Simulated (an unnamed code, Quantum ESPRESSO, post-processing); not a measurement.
# Gate doping of 1T-HgF2, 1 layer, part 5 of 7

Wanted: induced charge and band edges of 1T-HgF2, 1 layer beside a charged plate.

Quantum ESPRESSO 7.5; plane-wave DFT, PBE, GBRV ultrasoft pseudopotentials; geometry by the unnamed code with PAW datasets.

So far. Step 7 (SCF with pw.x: charge 0.0114 e against a gate): The run needed 11 iterations to bring the estimated error under 1e-07 Ry. Step 8 (Density by pp.x): The density integrates to 25.989 electrons, as the 25.99 of the input ask.

## Step 12: Valence density

g2.rho.in reads:

```
&inputpp
  prefix = 'g2'
  outdir = './out'
  filplot = 'g2.rho.dat'
  plot_num = 0
/
```

Command:

```bash
OMP_NUM_THREADS=1 mpirun -n 4 pp.x -in g2.rho.in > g2.rho.out
```

This step gave:

- electrons by integration: 25.97 e

## Step 13: Electrostatic potential

plot_num = 11 writes the bare and Hartree potential. It leaves out exchange and correlation, which fade slowly, so it flattens close to the surface.

g2.pot.in reads:

```
&inputpp
  prefix = 'g2'
  outdir = './out'
  filplot = 'g2.pot.dat'
  plot_num = 11
/
```

Command:

```bash
OMP_NUM_THREADS=1 mpirun -n 4 pp.x -in g2.pot.in > g2.pot.out
```

## Step 14: Band structure: charge 0.0343 e against a gate

g2.bands.in reads:

```
&control
  prefix = 'g2.bands'
  outdir = './out'
  pseudo_dir = './pseudo'
  calculation = 'bands'
  tefield = .true.
  dipfield = .true.
  gate = .true.
/
&system
  ibrav = 0
  nat = 3
  ntyp = 2
  ecutwfc = 40
  ecutrho = 200
  occupations = 'smearing'
  smearing = 'fd'
  degauss = 0.004
  edir = 3
  emaxpos = 0.227743
  eopreg = 0.01
  eamp = 0.0
  zgate = 0.239743
  block = .true.
  block_1 = 0.157073
  block_2 = 0.322413
  block_height = 2.0
  tot_charge = 0.0343
  nbnd = 19
/
&electrons
  conv_thr = 1e-07
  mixing_beta = 0.4
  electron_maxstep = 120
  mixing_mode = 'local-TF'
/
ATOMIC_SPECIES
  F   18.9984  f_pbe_v1.4.uspp.F.UPF
  Hg  200.5920  hg_pbe_v1.uspp.F.UPF
CELL_PARAMETERS angstrom
  3.68834212525118 0.00000000000000 0.00000000000000
  -1.84417106262559 3.19419797831581 0.00000000000000
  0.00000000000000 0.00000000000000 24.19257585780000
ATOMIC_POSITIONS crystal
  F   0.666666666667 0.333333333333 0.458700472225
  Hg  -0.000000000000 -0.000000000000 0.499999966292
  F   0.333333333333 0.666666666667 0.541299561483
K_POINTS crystal_b
4
  0.0000000000 0.0000000000 0.0000000000 14
  0.5000000000 0.0000000000 0.0000000000 14
  0.3333333333 0.3333333333 0.0000000000 14
  0.0000000000 0.0000000000 0.0000000000 1
```

Command:

```bash
cp -r out/g2.save out/g2.bands.save
cp out/g2.xml out/g2.bands.xml
OMP_NUM_THREADS=1 mpirun -n 4 pw.x -nk 4 -in g2.bands.in > g2.bands.out
```

The program printed:

```text
[banner, memory and clock lines left out]
Program PWSCF v.7.5 starts
[citation notice left out]

[...]
Message from routine setup:
[...]
bravais-lattice index     =            0
     lattice parameter (alat)  =       6.9700  a.u.
     unit-cell volume          =    1923.4094 (a.u.)^3
     number of atoms/cell      =            3
     number of atomic types    =            2
     number of electrons       =        25.97
     number of Kohn-Sham states=           19
     kinetic-energy cutoff     =      40.0000  Ry
     charge density cutoff     =     200.0000  Ry
     Exchange-correlation= SLA  PW   PBE  PBE
                           (   1   4   3   4   0   0   0)

[...]
PseudoPot. # 1 for F  read from file:
     ./pseudo/f_pbe_v1.4.uspp.F.UPF
     Pseudo is Ultrasoft, Zval =  7.0
     Generated by new atomic code, or converted to UPF format
     Using radial grid of  799 points,  4 beta functions with:
                l(1) =   0
                l(2) =   0
                l(3) =   1
                l(4) =   1
     Q(r) pseudized with  8 coefficients,  rinner =    0.950   0.950   0.950

     PseudoPot. # 2 for Hg read from file:
     ./pseudo/hg_pbe_v1.uspp.F.UPF
     Pseudo is Ultrasoft + core correction, Zval = 12.0
     Generated by new atomic code, or converted to UPF format
     Using radial grid of  985 points,  6 beta functions with:
                l(1) =   0
                l(2) =   0
                l(3) =   1
                l(4) =   1
                l(5) =   2
                l(6) =   2
     Q(r) pseudized with  8 coefficients,  rinner =    2.000   2.000   2.000
                                                       2.000   2.000

     atomic species   valence    mass     pseudopotential
     F                 7.00    18.99840     F ( 1.00)
     Hg               12.00   200.59200     Hg( 1.00)

      6 Sym. Ops. (no inversion) found

                                    s                        frac. trans.

      isym =  1     identity

 cryst.   s( 1) = (     1          0          0      )
                  (     0          1          0      )
                  (     0          0          1      )

 cart.    s( 1) = (  1.0000000  0.0000000  0.0000000 )
                  (  0.0000000  1.0000000  0.0000000 )
                  (  0.0000000  0.0000000  1.0000000 )

      isym =  2     120 deg rotation - cryst. axis [0,0,1]

 cryst.   s( 2) = (     0          1          0      )
                  (    -1         -1          0      )
                  (     0          0          1      )

 cart.    s( 2) = ( -0.5000000 -0.8660254  0.0000000 )
                  (  0.8660254 -0.5000000  0.0000000 )
                  (  0.0000000  0.0000000  1.0000000 )

      isym =  3     120 deg rotation - cryst. axis [0,0,-1]

 cryst.   s( 3) = (    -1         -1          0      )
                  (     1          0          0      )
                  (     0          0          1      )

 cart.    s( 3) = ( -0.5000000  0.8660254  0.0000000 )
                  ( -0.8660254 -0.5000000  0.0000000 )
                  (  0.0000000  0.0000000  1.0000000 )

      isym =  4     inv. 180 deg rotation - cart. axis [1,0,0]

 cryst.   s( 4) = (    -1          0          0      )
                  (     1          1          0      )
                  (     0          0          1      )

 cart.    s( 4) = ( -1.0000000  0.0000000  0.0000000 )
                  (  0.0000000  1.0000000  0.0000000 )
                  (  0.0000000  0.0000000  1.0000000 )

      isym =  5     inv. 180 deg rotation - cryst. axis [0,1,0]

 cryst.   s( 5) = (     1          1          0      )
                  (     0         -1          0      )
                  (     0          0          1      )

 cart.    s( 5) = (  0.5000000  0.8660254  0.0000000 )
                  (  0.8660254 -0.5000000  0.0000000 )
                  (  0.0000000  0.0000000  1.0000000 )

      isym =  6     inv. 180 deg rotation - cryst. axis [1,1,0]

 cryst.   s( 6) = (     0         -1          0      )
                  (    -1          0          0      )
                  (     0          0          1      )

 cart.    s( 6) = (  0.5000000 -0.8660254  0.0000000 )
                  ( -0.8660254 -0.5000000  0.0000000 )
                  (  0.0000000  0.0000000  1.0000000 )

[...]
number of k points=    43  Fermi-Dirac smearing, width (Ry)=  0.0040
[...]
Dense  grid:    91993 G-vectors     FFT dimensions: (  32,  32, 216)

     Smooth grid:    65555 G-vectors     FFT dimensions: (  30,  30, 192)

     Adding charged plate to compensate the charge of the system - add_gatefield
     see PRB 89, 245406 (2014), works only for 2D systems perpendicular to z
                                i.e. 3rd lattice vector is (0,0,c)

        prefactor of the potential in [Ha a.u.]:     0.005123
               position of the gate within cell:     0.23974
         ion-gate + gate-gate contribution to the total energy:     2.335996
                         gate-gate contribution:     0.001339

        Adding potential to prevent charge spilling into region of the gate
        Potential is linearly increased and decreased within the first/last eopreg of block_size
        block_size =  0.16534 in units of unit cell length
        block_height =  2.00000 in Ry

     The potential is recalculated from file :
     ./out/g2.bands.save/charge-density

     negative rho (up, down):  3.998E-04 0.000E+00

     Adding external electric field

     Computed dipole along edir(3) :
        Elec. dipole         -1.8046 Ry au,         -4.5867 Debye
        Ion. dipole          -1.8024 Ry au,         -4.5813 Debye
        Dipole                0.3279 Ry au,          0.8335 Debye
        Dipole field          0.0021 Ry au,

        Potential amp.       -0.1939 Ry
        Total length         45.2602 bohr

     Starting wfcs are   17 randomized atomic wfcs +    2 random wfcs

     Band Structure Calculation
     Davidson diagonalization with overlap

     Computing kpt #:     1  of    11 on this pool

     Computing kpt #:     2  of    11 on this pool

     Computing kpt #:     3  of    11 on this pool

     Computing kpt #:     4  of    11 on this pool

     Computing kpt #:     5  of    11 on this pool

     Computing kpt #:     6  of    11 on this pool

     Computing kpt #:     7  of    11 on this pool

     Computing kpt #:     8  of    11 on this pool

     Computing kpt #:     9  of    11 on this pool

     Computing kpt #:    10  of    11 on this pool

     Computing kpt #:    11  of    11 on this pool

     ethr =  3.85E-10,  avg # of iterations = 60.3

     End of band structure calculation

          k = 0.0000 0.0000 0.0000 (  8127 PWs)   bands (ev):

   -27.2436 -26.8312 -11.5842 -11.5842 -11.0000 -10.0119 -10.0119  -8.4010
    -8.3294  -8.3294  -7.9317  -6.4296  -6.4296  -4.6223   0.1566   1.4252
     1.8533   2.5663   3.5436

          k = 0.0357 0.0206 0.0000 (  8129 PWs)   bands (ev):

   -27.2413 -26.8322 -11.5770 -11.5756 -10.9939 -10.0210 -10.0171  -8.5164
    -8.3279  -8.2317  -7.9248  -6.4491  -6.4348  -4.5914   0.1811   1.4441
     1.8720   2.5838   3.5590

[...]
```

Read from the output:

- valence top, on the run's zero: -6.430 eV
- conduction bottom, on the run's zero: -4.622 eV
- gap by band count: 1.807 eV

Band numbers count within the set of bands kept for display. Electronic bands along the path, in eV, zero at the Fermi level; v1 is the highest filled band, c1 the lowest empty one:

```tsv
point	v4	v3	v2	v1	c1	c2
Γ	-1.98	-1.58	-0.08	-0.08	1.73	6.51
halfway	-1.80	-1.44	-0.71	-0.22	2.98	7.53
M	-2.63	-1.76	-0.79	-0.23	4.39	8.19
halfway	-2.14	-1.82	-0.79	-0.44	4.52	8.71
K	-2.04	-2.02	-0.71	-0.69	4.68	9.70
halfway	-1.86	-1.45	-0.76	-0.34	3.30	7.84
Γ	-1.98	-1.58	-0.08	-0.08	1.73	6.51
```

Along this path the valence top lies at Γ and the conduction bottom at Γ.

## Step 15: Induced charge

The planar mean oscillates, so the rows of the table below give means over windows of 1 Å about each position, cut where the curve ends. Its maxima inside the range that stand out by 2 % of the span (Å: e/Å³): 10.9: -0.00121, 11.8: -2.0e-4, 12.8: 2.4e-4. Its minima: 10.5: -0.00163, 11.2: -0.00193, 12.2: -4.6e-4, 13.1: -5.8e-4.

The planar mean by z; means over each step:

```tsv
z (Å)	planar mean (e/Å³)
6	-2.6e-8
7	-6.5e-7
8	-7.9e-6
9	-1.0e-4
10	-8.7e-4
11	-0.00148
12	-3.5e-4
13	-1.2e-4
14	1.2e-5
15	1.5e-6
16	9.1e-8
```

The running integral, electrons below z by z:

z (Å), running integral, electrons below z (e/Å²) and a bar from the least value:
```
        7    0.00000 ##############################
        8    0.00000 ##############################
        9   -0.00003 ##############################
       10   -0.00041 ##########################
       11   -0.00179 ############
       12   -0.00264 ###
       13   -0.00280 #
       14   -0.00292 
       15   -0.00291 
       16   -0.00291 
       17   -0.00291 
       18   -0.00291 
       19   -0.00291 
       20   -0.00291 
       21   -0.00291 
       22   -0.00291 
       23   -0.00291 
       24   -0.00291
```

## Step 16: Ground state: charge 0.0685 e against a gate

g3.in reads:

```
&control
  prefix = 'g3'
  outdir = './out'
  pseudo_dir = './pseudo'
  calculation = 'scf'
  tprnfor = .true.
  tefield = .true.
  dipfield = .true.
  gate = .true.
/
&system
  ibrav = 0
  nat = 3
  ntyp = 2
  ecutwfc = 40
  ecutrho = 200
  occupations = 'smearing'
  smearing = 'fd'
  degauss = 0.004
  edir = 3
  emaxpos = 0.227743
  eopreg = 0.01
  eamp = 0.0
  zgate = 0.239743
  block = .true.
  block_1 = 0.157073
  block_2 = 0.322413
  block_height = 2.0
  tot_charge = 0.0685
  nbnd = 19
/
&electrons
  conv_thr = 1e-07
  mixing_beta = 0.4
  electron_maxstep = 120
  mixing_mode = 'local-TF'
  startingpot = 'file'
/
ATOMIC_SPECIES
  F   18.9984  f_pbe_v1.4.uspp.F.UPF
  Hg  200.5920  hg_pbe_v1.uspp.F.UPF
CELL_PARAMETERS angstrom
  3.68834212525118 0.00000000000000 0.00000000000000
  -1.84417106262559 3.19419797831581 0.00000000000000
  0.00000000000000 0.00000000000000 24.19257585780000
ATOMIC_POSITIONS crystal
  F   0.666666666667 0.333333333333 0.458700472225
  Hg  -0.000000000000 -0.000000000000 0.499999966292
  F   0.333333333333 0.666666666667 0.541299561483
K_POINTS automatic
  18 18 1 0 0 0
```

Command:

```bash
cp -r out/g2.save out/g3.save
OMP_NUM_THREADS=1 mpirun -n 4 pw.x -nk 4 -in g3.in > g3.out
```

The program printed:

```text
[banner, memory and clock lines left out]
Program PWSCF v.7.5 starts
[...]
Message from routine setup:
[...]
number of electrons       =        25.93
     number of Kohn-Sham states=           19
     kinetic-energy cutoff     =      40.0000  Ry
     charge density cutoff     =     200.0000  Ry
[...]
number of k points=    37  Fermi-Dirac smearing, width (Ry)=  0.0040
[...]
Dense  grid:    91993 G-vectors     FFT dimensions: (  32,  32, 216)
[...]
The initial density is read from file :
[...]
negative rho (up, down):  3.992E-04 0.000E+00
[...]
Starting wfcs are   17 randomized atomic wfcs +    2 random wfcs
[...]
negative rho (up, down):  3.283E-04 0.000E+00
[...]
estimated scf accuracy    <       0.00557737 Ry
[...]
negative rho (up, down):  5.272E-04 0.000E+00
[...]
estimated scf accuracy    <       0.00243179 Ry
[...]
negative rho (up, down):  1.049E-03 0.000E+00
[...]
estimated scf accuracy    <       0.00079250 Ry
[...]
negative rho (up, down):  1.085E-03 0.000E+00
[...]
estimated scf accuracy    <       0.00010991 Ry
[...]
negative rho (up, down):  8.919E-04 0.000E+00
[...]
estimated scf accuracy    <       0.00003972 Ry
[...]
negative rho (up, down):  5.644E-04 0.000E+00
[...]
estimated scf accuracy    <       0.00001790 Ry
[...]
negative rho (up, down):  2.878E-04 0.000E+00
[...]
estimated scf accuracy    <       0.00001002 Ry
[...]
negative rho (up, down):  2.031E-04 0.000E+00
[...]
estimated scf accuracy    <       0.00000664 Ry
[...]
negative rho (up, down):  3.493E-04 0.000E+00
[...]
estimated scf accuracy    <       0.00000315 Ry
[...]
negative rho (up, down):  3.634E-04 0.000E+00
[...]
estimated scf accuracy    <       0.00000144 Ry
[...]
negative rho (up, down):  3.581E-04 0.000E+00
[...]
estimated scf accuracy    <       0.00000036 Ry
[...]
negative rho (up, down):  3.896E-04 0.000E+00
[...]
Total length         45.2602 bohr
[...]
estimated scf accuracy    <       0.00000017 Ry
[...]
negative rho (up, down):  4.058E-04 0.000E+00
[...]
Computed dipole along edir(3) :
[...]
Dipole                0.6560 Ry au,          1.6673 Debye
        Dipole field          0.0043 Ry au,
        Potential amp.       -0.3879 Ry
        Total length         45.2602 bohr
[...]
the Fermi energy is    -6.6709 ev
!    total energy              =    -200.87572380 Ry
     estimated scf accuracy    <       0.00000004 Ry
     smearing contrib. (-TS)   =      -0.00091423 Ry
     internal energy E=F+TS    =    -200.87480957 Ry
[...]
one-electron contribution =   -1242.35593167 Ry
     hartree contribution      =     630.27679738 Ry
     xc contribution           =     -57.64941755 Ry
     ewald contribution        =     464.18041726 Ry
     electric field correction =       0.00281117 Ry
     gate field correction     =       4.67051384 Ry
     convergence has been achieved in  13 iterations
     negative rho (up, down):  4.058E-04 0.000E+00
[...]
Total force =     0.016115     Total SCF correction =     0.001104
[...]
```

This step gave:

| Quantity | Value |
| --- | --- |
| Fermi energy | -6.671 eV |

## Step 17: Density by pp.x

g3.rho.in reads:

```
&inputpp
  prefix = 'g3'
  outdir = './out'
  filplot = 'g3.rho.dat'
  plot_num = 0
/
```

Command:

```bash
OMP_NUM_THREADS=1 mpirun -n 4 pp.x -in g3.rho.in > g3.rho.out
```

Numbers from this step:

* electrons by integration: 25.93 e

## Step 18: Electrostatic potential

g3.pot.in reads:

```
&inputpp
  prefix = 'g3'
  outdir = './out'
  filplot = 'g3.pot.dat'
  plot_num = 11
/
```

Command:

```bash
OMP_NUM_THREADS=1 mpirun -n 4 pp.x -in g3.pot.in > g3.pot.out
```

Each curve counts from the Fermi level of its own run.

The runs together. Potential energy against z:

```tsv
z (Å)	1.0×10¹³ holes per cm² (eV)	2.9×10¹³ holes per cm² (eV)	5.8×10¹³ holes per cm² (eV)
0	8.00	8.04	8.05
1	8.00	8.04	8.05
2	8.00	8.04	8.05
3	8.00	8.04	8.05
4	30.5	30.5	30.5
5	35.2	35.3	35.3
6	36.1	37.8	40.4
7	35.9	37.3	39.3
8	8.49	9.55	11.1
9	8.31	9.01	10.0
10	7.89	8.26	8.75
11	-0.812	-0.682	-0.542
12	-5.63	-5.57	-5.53
13	-2.83	-2.78	-2.77
14	7.47	7.51	7.52
15	7.98	8.02	8.04
16	8.00	8.04	8.05
17	8.00	8.04	8.05
18	8.00	8.04	8.05
19	8.00	8.04	8.05
20	8.00	8.04	8.05
21	8.00	8.04	8.05
22	8.00	8.04	8.05
23	8.00	8.04	8.05
24	8.00	8.04	8.05
```

(Part 5 of 7 ends here.)

[Logs are printed without paths, hosts, clocks, repeated set-up lines and the standing remarks that a program may print on its own settings, such as how far it seeks lower states.]

[Hosts, paths, dates, database ids (printed as entryN), source tags and the programs' standing remarks are cut or masked in the printed files.]

[Maps of the electrostatic potential energy from the unnamed code leave out the sawtooth potential of an applied field or a dipole correction, so their vacuum need not be flat; planar profiles and work functions include it.]
